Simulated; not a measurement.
# Offsets and T(E) for GeI2/MgI2

Wanted: offsets, T(E) and decay with thickness for GeI2/MgI2. The lead is GeI2 1T layers and the layer set into it MgI2 1T layers, on a common net of side 4.25 Å (+0.0 % and +2.2 % against typed lattice constants near PBE's). Layer spacings come from each crystal relaxed along the normal on that net, and the joins take the mean spacing. The first steps treat the bulk crystals alone.

Method: PBE+D3(BJ) DFT, plane waves, PAW files, in the first sound run; inputs show where later runs differ.

**1. Set-up**

It takes space group P-3m1 (No. 164, trigonal). Conventional cell: a = 4.250 Å, b = 4.250 Å, c = 6.880 Å, α = 90.00°, β = 90.00°, γ = 120.00°. I has 3 Mg at 2.96 Å nearest. Nearest to Mg lie 6 I at 2.96 Å. Farther neighbours and most contacts between anions are not listed.

**2. Relaxing along the normal, strain 0.0216, crystal MgI2 1T layers**

The crystal is held to the common net and relaxed along the normal.

Input file input.yaml:

```yaml
crystal:
  lattice:
    - [4.25, 0.0, 0.0]
    - [-2.125, 3.6806079661, 0.0]
    - [0.0, 0.0, 6.88]
  atoms:
    - { symbol: I, position: [0.3333333333, 0.6666666667, 0.0] }
    - { symbol: Mg, position: [0.0, 0.0, 0.2412790698] }
    - { symbol: I, position: [0.6666666667, 0.3333333333, 0.4825581395] }
kpoints:
  mp_grid: { grid: [6, 6, 4] }
scf:
  occupations: { method: fixed }
  max_iter: 120
hamiltonian:
  xc: pbe
  dispersion: d3bj
output: {}
relax:
  f_tol: 0.01
  max_steps: 40
  cell: { fix: [a, b, angles] }
```

The run is started by

```
$ dft run input.yaml --threads 4 --pin off --max-ram 10240MiB --backend cpu --events-out ev --progress --plain --runs-dir out
```

Numbers of over 12 decimals in the logs are rounded to 6 here.

What it wrote:

```text
Engine: dft, aarch64-unknown-linux-gnu
Pseudopotentials: kind: paw
Pseudopotential: I, paw, valence charge 17, recommended cutoff 420 eV (normal), I.paw
Pseudopotential: Mg, paw, valence charge 10, recommended cutoff 420 eV (normal), Mg.paw
Functional definition: PBE
  parameter kappa = 0.804
  parameter beta = 0.066725
  exchange = pbe_x(kappa = kappa, mu = beta*pi^2/3)
  correlation = pbe_c(beta = beta)
Crystal: 3 atoms, lattice volume = 107.621 Å³
Basis set: ecut = 420 eV, 2093 PW (Γ), exchange–correlation on 60×60×96 points (8 copies of the dense FFT grid, shifted against one another)
Bands: 27, of which v1, the nominal top of the filled ones, is band 22 counted from 1 (21 counted from 0)
Symmetry: 12 space group operations
Space group: P-3m1 (ITA 164), of the structure as read, at distance tolerance 4.8e-5 Å
k-points: 24 of 144
Non-local potential: I, projectors of the file, l = 0: 2, l = 1: 2, l = 2: 2, l = 3: 2
Non-local potential: Mg, projectors of the file, l = 0: 3, l = 1: 2, l = 2: 1
PAW form: soft (Blöchl's): semilocal exchange-correlation on the pseudo side does not see the compensation charge
PAW one-centre angular grid: I, 590 points (default); XC on 64 Gauss nodes
PAW one-centre angular grid: Mg, 110 points (default); XC on 64 Gauss nodes
Initial density: superposition of atomic densities (neutral atoms: chi_scale 0, normalization atom), corrected by the library's trained network
Initial wavefunctions: pseudopotential atomic-orbital guess
Functional: x = pbe(κ = 0.804, μ = 0.219515), c = pbe(β = 0.066725)
SCF iter   1: F=—  HF=-16953.672700 eV  |F-HF|=—  |Δ(HF+E_count)|=         —  Δρ=6.55e-4  dr2=2.33e-4  ethr=1.77e-3  ⟨swp⟩=5.1  Hψ=2482  notcnv=0  defer=67
preconditioner: auto → Resta (q_TF=auto, 2.350 Å⁻¹)  ε∞=3.0  [insulator: Δε(μ)=3.391 eV  Ē_g=10.046 eV  n_scr=22 (ndim 8)  ℏωp=14.3 eV  f_vac=0.109  ε∞_Penn≈3.0]
SCF iter   2: F=—  HF=-16953.672061 eV  |F-HF|=—  |Δ(HF+E_count)|=   6.39e-4  Δρ=4.55e-4  dr2=3.46e-4  ethr=5.29e-7  ⟨swp⟩=3.0  Hψ=1568  notcnv=0  defer=72
SCF iter   3: F=—  HF=-16953.672064 eV  |F-HF|=—  |Δ(HF+E_count)|=   3.12e-6  Δρ=2.52e-4  dr2=7.76e-5  ethr=5.29e-7  ⟨swp⟩=2.5  Hψ=1016  notcnv=0  defer=70
SCF iter   4: F=—  HF=-16953.672123 eV  |F-HF|=—  |Δ(HF+E_count)|=   5.84e-5  Δρ=7.54e-5  dr2=1.04e-5  ethr=1.76e-7  ⟨swp⟩=3.0  Hψ=1302  notcnv=0  defer=46
automatic band count: iteration 4 solves 26 bands in place of 27: the levels show a gap, and the empty bands left out lie too high to hold charge; the band table lists the bands solved (type scf.n_extra_bands for more)
SCF iter   5: F=—  HF=-16953.672121 eV  |F-HF|=—  |Δ(HF+E_count)|=   1.66e-6  Δρ=3.39e-5  dr2=2.56e-6  ethr=2.36e-8  ⟨swp⟩=3.0  Hψ=1173  notcnv=0  defer=46
SCF iter   6: F=—  HF=-16953.672121 eV  |F-HF|=—  |Δ(HF+E_count)|=   2.58e-7  Δρ=8.20e-6  dr2=1.22e-7  ethr=5.81e-9  ⟨swp⟩=3.0  Hψ=1187  notcnv=0  defer=46
SCF iter   7: F=-16953.672121 eV  HF=-16953.672121 eV  |F-HF|=2.21e-9  |Δ(HF+E_count)|=   3.83e-8  Δρ=1.99e-6  dr2=8.50e-9  ethr=2.27e-10  ⟨swp⟩=5.0  Hψ=2069  notcnv=0
SCF 1 converged in 7 iterations: F = -16953.672121 eV  dr2 = 8.50e-9
  greatest PAW one-centre occupation: 1.000 electrons in one spin orbital (limit 2), on the Mg atom at site 1 (counted from 0), in its partial waves of l = 0
relax step   1: F+E_penalty+E_count = -16953.67212088 eV  Δ(F+E_penalty+E_count) = +0.000e0 eV  max|allowed force component| = 9.447e-2 eV/Å  Δτ_max = 0.0000 Å  P = -1.491 GPa  Ω = 107.621 Å³  fix = [a, b, alpha, beta, gamma]  reactions: a -1.838, b -1.838 GPa  (7 SCF iters, dr2 threshold 1.00e-7 eV, accepted)
Crystal: 3 atoms, lattice volume = 106.536 Å³
Basis set: ecut = 420 eV, 2069 PW (Γ), exchange–correlation on 60×60×96 points (8 copies of the dense FFT grid, shifted against one another)
Initial density: handed on by an earlier stage of this run
Initial wavefunctions: those handed on with the density
iter 1 solved again at ethr=1.65e-6 eV; its pass at ethr=3.10e-3 eV (dr2=7.24e-4 eV) is discarded
SCF iter   1: F=—  HF=-16953.675795 eV  |F-HF|=—  |Δ(HF+E_count)|=         —  Δρ=8.46e-4  dr2=7.38e-4  ethr=1.65e-6  ⟨swp⟩=2.2  Hψ=3666  notcnv=0  defer=47
automatic band count: iteration 1 solves 26 bands in place of 27: the levels show a gap, and the empty bands left out lie too high to hold charge; the band table lists the bands solved (type scf.n_extra_bands for more)
preconditioner: auto → Resta (q_TF=auto, 2.354 Å⁻¹)  ε∞=3.2  [insulator: Δε(μ)=3.361 eV  Ē_g=9.783 eV  n_scr=22 (ndim 8)  ℏωp=14.4 eV  f_vac=0.112  ε∞_Penn≈3.2]
SCF iter   2: F=—  HF=-16953.675630 eV  |F-HF|=—  |Δ(HF+E_count)|=   1.65e-4  Δρ=4.53e-4  dr2=2.32e-4  ethr=1.65e-6  ⟨swp⟩=2.0  Hψ=690  notcnv=0  defer=46
SCF iter   3: F=—  HF=-16953.675580 eV  |F-HF|=—  |Δ(HF+E_count)|=   5.04e-5  Δρ=6.62e-5  dr2=7.98e-6  ethr=5.26e-7  ⟨swp⟩=2.0  Hψ=848  notcnv=0  defer=46
SCF iter   4: F=—  HF=-16953.675581 eV  |F-HF|=—  |Δ(HF+E_count)|=   1.34e-6  Δρ=2.47e-5  dr2=8.27e-7  ethr=1.81e-8  ⟨swp⟩=2.1  Hψ=901  notcnv=0  defer=46
SCF iter   5: F=-16953.675581 eV  HF=-16953.675581 eV  |F-HF|=1.44e-8  |Δ(HF+E_count)|=   4.71e-7  Δρ=6.09e-6  dr2=3.69e-8  ethr=6.82e-10  ⟨swp⟩=5.1  Hψ=2375  notcnv=0
SCF 2 converged in 5 iterations: F = -16953.675581 eV  dr2 = 3.69e-8
relax step   2: F+E_penalty+E_count = -16953.67558133 eV  Δ(F+E_penalty+E_count) = -3.460e-3 eV  max|allowed force component| = 6.219e-2 eV/Å  Δτ_max = 0.0168 Å  P = -1.014 GPa  Ω = 106.536 Å³  energy of the carried Pulay correction = +8.629e-5 eV  fix = [a, b, alpha, beta, gamma]  reactions: a -1.507, b -1.507 GPa  (5 SCF iters, dr2 threshold 3.00e-7 eV, accepted)
Crystal: 3 atoms, lattice volume = 105.521 Å³
Basis set: ecut = 420 eV, 2045 PW (Γ), exchange–correlation on 60×60×96 points (8 copies of the dense FFT grid, shifted against one another)
iter 1 solved again at ethr=2.70e-6 eV; its pass at ethr=3.10e-3 eV (dr2=1.19e-3 eV) is discarded
SCF iter   1: F=—  HF=-16953.677851 eV  |F-HF|=—  |Δ(HF+E_count)|=         —  Δρ=8.67e-4  dr2=1.21e-3  ethr=2.70e-6  ⟨swp⟩=2.0  Hψ=3573  notcnv=0  defer=46
automatic band count: iteration 1 solves 26 bands in place of 27: the levels show a gap, and the empty bands left out lie too high to hold charge; the band table lists the bands solved (type scf.n_extra_bands for more)
preconditioner: auto → Resta (q_TF=auto, 2.358 Å⁻¹)  ε∞=3.2  [insulator: Δε(μ)=3.309 eV  Ē_g=9.779 eV  n_scr=22 (ndim 8)  ℏωp=14.5 eV  f_vac=0.099  ε∞_Penn≈3.2]
SCF iter   2: F=—  HF=-16953.677593 eV  |F-HF|=—  |Δ(HF+E_count)|=   2.58e-4  Δρ=4.61e-4  dr2=1.26e-4  ethr=2.70e-6  ⟨swp⟩=2.0  Hψ=791  notcnv=0  defer=46
SCF iter   3: F=—  HF=-16953.677580 eV  |F-HF|=—  |Δ(HF+E_count)|=   1.30e-5  Δρ=1.41e-4  dr2=1.30e-5  ethr=2.87e-7  ⟨swp⟩=2.0  Hψ=747  notcnv=0  defer=41
SCF iter   4: F=—  HF=-16953.677584 eV  |F-HF|=—  |Δ(HF+E_count)|=   3.58e-6  Δρ=2.48e-5  dr2=8.96e-7  ethr=2.96e-8  ⟨swp⟩=2.0  Hψ=802  notcnv=0  defer=41
SCF iter   5: F=-16953.677584 eV  HF=-16953.677584 eV  |F-HF|=1.29e-7  |Δ(HF+E_count)|=   5.74e-7  Δρ=7.92e-6  dr2=8.45e-8  ethr=5.49e-10  ⟨swp⟩=5.0  Hψ=2079  notcnv=0
SCF 3 converged in 5 iterations: F = -16953.677584 eV  dr2 = 8.45e-8
relax step   3: F+E_penalty+E_count = -16953.67758443 eV  Δ(F+E_penalty+E_count) = -2.003e-3 eV  max|allowed force component| = 1.410e-2 eV/Å  Δτ_max = 0.0216 Å  P = -1.064 GPa  Ω = 105.521 Å³  energy of the carried Pulay correction = +1.679e-4 eV  fix = [a, b, alpha, beta, gamma]  reactions: a -1.567, b -1.567 GPa  (5 SCF iters, dr2 threshold 2.42e-7 eV, accepted)
[...]
relax step   4: F+E_penalty+E_count = -16953.67789785 eV  Δ(F+E_penalty+E_count) = -3.134e-4 eV  max|allowed force component| = 1.129e-3 eV/Å  Δτ_max = 0.0115 Å  P = -1.039 GPa  Ω = 104.801 Å³  energy of the carried Pulay correction = +2.261e-4 eV  fix = [a, b, alpha, beta, gamma]  reactions: a -1.566, b -1.566 GPa  (6 SCF iters, dr2 threshold 1.24e-8 eV, accepted)
Basis set: ecut = 420 eV, 2033 PW (Γ), exchange–correlation on 60×60×90 points (8 copies of the dense FFT grid, shifted against one another)
Initial wavefunctions: pseudopotential atomic-orbital guess (no wavefunctions were taken with the density)
iter 1 solved again at ethr=5.24e-7 eV; its pass at ethr=3.10e-3 eV (dr2=2.30e-4 eV) is discarded
SCF iter   1: F=—  HF=-16953.677653 eV  |F-HF|=—  |Δ(HF+E_count)|=         —  Δρ=1.83e-5  dr2=6.18e-8  ethr=5.24e-7  ⟨swp⟩=3.1  Hψ=4069  notcnv=0  defer=72
eigensolver tolerance schedule: the retry pair's looser diagonalisation over-reported the residual by 3728.45 of it (diagonalisation noise at 1.70 of the residual, at the tolerance the schedule requests for it); recorded, not acted on — ethr = c·dr2/N_el stays at c = 1.0e-1
preconditioner: auto → Resta (q_TF=auto, 2.361 Å⁻¹)  ε∞=3.1  [insulator: Δε(μ)=3.290 eV  Ē_g=10.121 eV  n_scr=22 (ndim 8)  ℏωp=14.5 eV  f_vac=0.095  ε∞_Penn≈3.1]
SCF iter   2: F=—  HF=-16953.677657 eV  |F-HF|=—  |Δ(HF+E_count)|=   4.41e-6  Δρ=9.26e-6  dr2=1.81e-8  ethr=1.40e-10  ⟨swp⟩=2.8  Hψ=1314  notcnv=0  defer=68
SCF iter   3: F=—  HF=-16953.677657 eV  |F-HF|=—  |Δ(HF+E_count)|=   2.43e-8  Δρ=1.42e-6  dr2=7.36e-10  ethr=4.11e-11  ⟨swp⟩=2.0  Hψ=936  notcnv=0  defer=68
SCF iter   4: F=—  HF=-16953.677657 eV  |F-HF|=—  |Δ(HF+E_count)|=   1.01e-9  Δρ=3.15e-7  dr2=8.31e-11  ethr=1.67e-12  ⟨swp⟩=2.0  Hψ=813  notcnv=0  defer=68
SCF iter   5: F=-16953.677657 eV  HF=-16953.677657 eV  |F-HF|=2.18e-11  |Δ(HF+E_count)|=  1.53e-10  Δρ=7.70e-8  dr2=1.10e-11  ethr=1.00e-12  ⟨swp⟩=6.6  Hψ=2730  notcnv=0
SCF 5 converged in 5 iterations: F = -16953.677657 eV  dr2 = 1.10e-11
relax step   5: F+E_penalty+E_count = -16953.67765715 eV  Δ(F+E_penalty+E_count) = +2.407e-4 eV  max|allowed force component| = 1.154e-3 eV/Å  Δτ_max = 0.0000 Å  P = -1.039 GPa  Ω = 104.801 Å³  fix = [a, b, alpha, beta, gamma]  reactions: a -1.565, b -1.565 GPa  stress off target by 1.33e-2 GPa on what of the cell is left free  SCF on the basis re-selected at this cell (its energy is not comparable with the rows above)  (5 SCF iters)
basis re-selected at this cell: Δ(F+E_penalty+E_count) = +2.407e-4 eV, ΔP = +0.001 GPa vs the last step (what re-selecting the basis moved, of the pressure what is left beyond the Pulay correction that the steps carried, after the strain that the cell walked since its last selection, with what the two solves' SCF thresholds leave and, on support functions, any second-order correction that the steps lacked; it is no measure of the basis error at this ecutwfc). The dense FFT grid was sized anew with the basis: this SCF ran on 30×30×45 points, the steps before it on 30×30×48, so part of this shift can come from that change (see relax.cell in the input reference). [rest of the remark cut]
SCF converged after 5 iterations
Free energy (F): -16953.677657 eV
Harris-Foulkes:  -16953.677657 eV  (|F-HF|=2.18e-11)
Internal energy: -16953.677657 eV  (E = F + TS)
E sigma→0 (E₀):  -16953.677657 eV
Fermi energy:    4.867709 eV
--- Per-component energies (eV) ---
  E_band       = -1133.804679
  E_kinetic    = 453.419474
  E_local      = -5831.276247  (includes V_loc(G=0)·N_el)
  E_nonlocal   = -85.680919
  E_hartree    = 2744.034946
  E_xc         = -284.969675
  E_vxc        = -294.423573  (∫ρ·V_xc dr)
  E_paw        = -9926.352936  (= ΣΔE_a)
  E_vpaw       = -863.913241  (= ΣTr[D̂ρ^β])
  E_aug_tail   = -0.000018  (compensation charges beyond the density's cutoff)
  E_ewald      = -4021.947382
  E_disp       = -0.904901  (pairwise vdW)
  E_smearing   = -0.000000  (= −TS)
  E_closure    = -0.000000  (closes the sum)
  Σ components = -16953.677657   (vs F -16953.677657, Δ=0.00e0)
--- Forces (eV/Å), atoms counted from 1 ---
  atom   1  I      0.00000000     0.00000000     0.00115396
  atom   2  Mg    -0.00000000    -0.00000000     0.00000000
  atom   3  I     -0.00000000    -0.00000000    -0.00115396
  max |Σ_I F_I| component: 1.33e-31 eV/Å
--- Stress (GPa, compression-positive) ---
       -1.564783       0.000000      -0.000000
        0.000000      -1.564783      -0.000000
       -0.000000      -0.000000       0.013307
  P = ⅓ Tr σ = -1.0388 GPa (-10.388 kbar)
--- Relaxed structure (4 steps of the walk, 4 accepted, 1 SCFs on fresh bases) ---
  F+E_penalty+E_count = -16953.67765715 eV   max|allowed force component| = 1.154e-3 eV/Å   (the final SCF, on the basis selected at the relaxed cell)
  cell:  # Å, volume = 104.8013 Å³
    - [4.250000, 0, 0]
    - [-2.125000, 3.680608, 0]
    - [0, 0, 6.699746]
  atoms:
    - { symbol: I, position: [0.333333, 0.666667, -0.00238347] }
    - { symbol: Mg, position: [0, 0, 0.241279] }
    - { symbol: I, position: [0.666667, 0.333333, 0.484942] }
```

Wall time 5 s (4 threads of Arm Neoverse V1, shared host); peak memory 0.43 GiB; 16 s of CPU time.

Relaxation path:

```csv
step,energy less that of the first step (eV),largest force component (eV/Å),pressure (GPa),volume (Å³)
1,0.0000,0.0945,-1.49,107.62
2,-0.0035,0.0622,-1.01,106.54
3,-0.0055,0.0141,-1.06,105.52
4,-0.0058,0.0011,-1.04,104.80
5*,-0.0055,0.0012,-1.04,104.80
```

Relaxation steps marked * repeat the geometry before them on a plane-wave basis chosen anew for their cell, so energy and pressure can jump there.

The run keeps the 12 symmetry operations that it works with, so distortions that break them were not tested.

```csv
"conventional cell, symmetrised",before,after,change
a (Å),4.250,4.250,+0.0 %
b (Å),4.250,4.250,+0.0 %
c (Å),6.880,6.700,-2.6 %
volume (Å³/atom),35.87,34.93,-2.6 %
```

The atoms that moved most (Å, as changes of fractional coordinates times the final cell):

```csv
atom,dx,dy,dz,length
I1,0.000,0.000,-0.016,0.016
I3,0.000,0.000,0.016,0.016
```

The relaxed structure:

```xyz
3
Lattice="4.2500 0.0000 0.0000 -2.1250 3.6806 0.0000 0.0000 0.0000 6.6997" Properties=species:S:1:pos:R:3 pbc="T T T"
I     0.0000    2.4537   -0.0160
Mg    0.0000    0.0000    1.6165
I     2.1250    1.2269    3.2490
```

Numbers from this step:

```
free energy  : -16953.6777 eV
Fermi energy : 4.868 eV
pressure     : -1.039 GPa
```

The relaxation ends with a largest force component of 0.0012 eV/Å.

**3. The bulk crystal and its band edges, strain 0.0216, crystal MgI2 1T layers**

This step: PBE DFT, plane waves, PAW files.

The band edges of this cell are searched, off the mesh as well.

Input file input.yaml:

```yaml
crystal:
  lattice:
    - [4.25, 0.0, 0.0]
    - [-2.125, 3.6806079661, 0.0]
    - [0.0, 0.0, 6.6997456757]
  atoms:
    - { symbol: I, position: [0.3333333333, 0.6666666667, -0.002383474] }
    - { symbol: Mg, position: [0.0, 0.0, 0.2412790698] }
    - { symbol: I, position: [0.6666666667, 0.3333333333, 0.4849416136] }
kpoints:
  mp_grid: { grid: [8, 8, 4] }
  band_path: { path: [VBM, CBM], npoints: 24 }
scf:
  occupations: { method: fixed }
  max_iter: 120
hamiltonian:
  xc: pbe
output:
  eigenvalues: true
checkpoint:
  write: MgI2.run
  compress: false
  write_wavefunctions: false
```

What it wrote:

```text
[...]
Crystal: 3 atoms, lattice volume = 104.801 Å³
Basis set: ecut = 420 eV, 2033 PW (Γ)
Bands: 27, of which v1, the nominal top of the filled ones, is band 22 counted from 1 (21 counted from 0)
Symmetry: 12 space group operations
[...]
k-points: 35 of 256
[...]
SCF iter   1: F=—  HF=-16952.773956 eV  |F-HF|=—  |Δ(HF+E_count)|=         —  Δρ=6.83e-4  dr2=3.57e-4  ethr=1.77e-3  ⟨swp⟩=5.1  Hψ=3623  notcnv=0  defer=94
[...]
SCF iter   6: F=-16952.773441 eV  HF=-16952.773441 eV  |F-HF|=5.96e-8  |Δ(HF+E_count)|=   1.03e-7  Δρ=7.61e-6  dr2=9.58e-8  ethr=2.27e-10  ⟨swp⟩=9.9  Hψ=5374  notcnv=0
SCF 1 converged in 6 iterations: F = -16952.773441 eV  dr2 = 9.58e-8
[...]
NSCF: frozen V_eff on 34 k-points
[...]
SCF converged after 6 iterations
Free energy (F): -16952.773441 eV
[...]
Internal energy: -16952.773441 eV  (E = F + TS)
E sigma→0 (E₀):  -16952.773441 eV
Fermi energy:    4.867256 eV
[...]
--- Band table (eV; the first three rows and the last of 35) ---
  k-point 0: bands = [... 18 lower, 4.0756, 4.4929, 4.4929, 4.8673, 8.1739, 9.2806, 11.1974, 11.1974, ... 1 higher]
  k-point 1: bands = [... 18 lower, 4.1237, 4.1784, 4.4431, 4.4431, 8.6733, 9.3414, 11.0753, 11.0753, ... 1 higher]
  k-point 2: bands = [... 18 lower, 4.1966, 4.1966, 4.3686, 4.3686, 9.1006, 9.3927, 10.9748, 10.9748, ... 1 higher]
  k-point 34: bands = [... 18 lower, 2.2056, 2.7430, 4.2240, 4.2765, 9.3160, 10.5989, 10.7406, 12.1751, ... 1 higher]
```

The job ended after 6.2 s (4 threads; peak memory 0.4 GiB).

Numbers from this step:

| Item | Value |
| --- | --- |
| free energy | -16952.7734 eV |
| Fermi energy | 4.867 eV |
| gap on the k-mesh | 3.291 eV |
| gap on path | 3.258 eV, by band count; negative where bands overlap |
| edge places on path | 0, 0.8321 1/A along the path |

Electronic bands along the path, in eV, zero at the Fermi level (highest filled level under fixed occupations); v1 is the highest filled band, c1 the lowest empty one:

```csv
point,v4,v3,v2,v1,c1,c2,c3,c4
VBM,-0.79,-0.37,-0.37,0.00,3.31,4.41,6.33,6.33
halfway,-1.65,-1.22,-0.49,-0.36,4.03,5.36,6.51,6.82
CBM,-1.54,-1.54,-0.82,-0.81,3.26,5.02,6.04,6.60
```

The searched edges give 3.26 eV, under the 3.29 eV of the mesh, which misses an edge.

(Part 1 of 4 ends here.)

[Logs are printed without paths, hosts, clocks, repeated set-up lines and the standing remarks that a program may print on its own settings, such as how far it seeks lower states.]

[Hosts, paths, dates, database ids (printed as entryN), source tags and the programs' standing remarks are cut or masked in the printed files.]
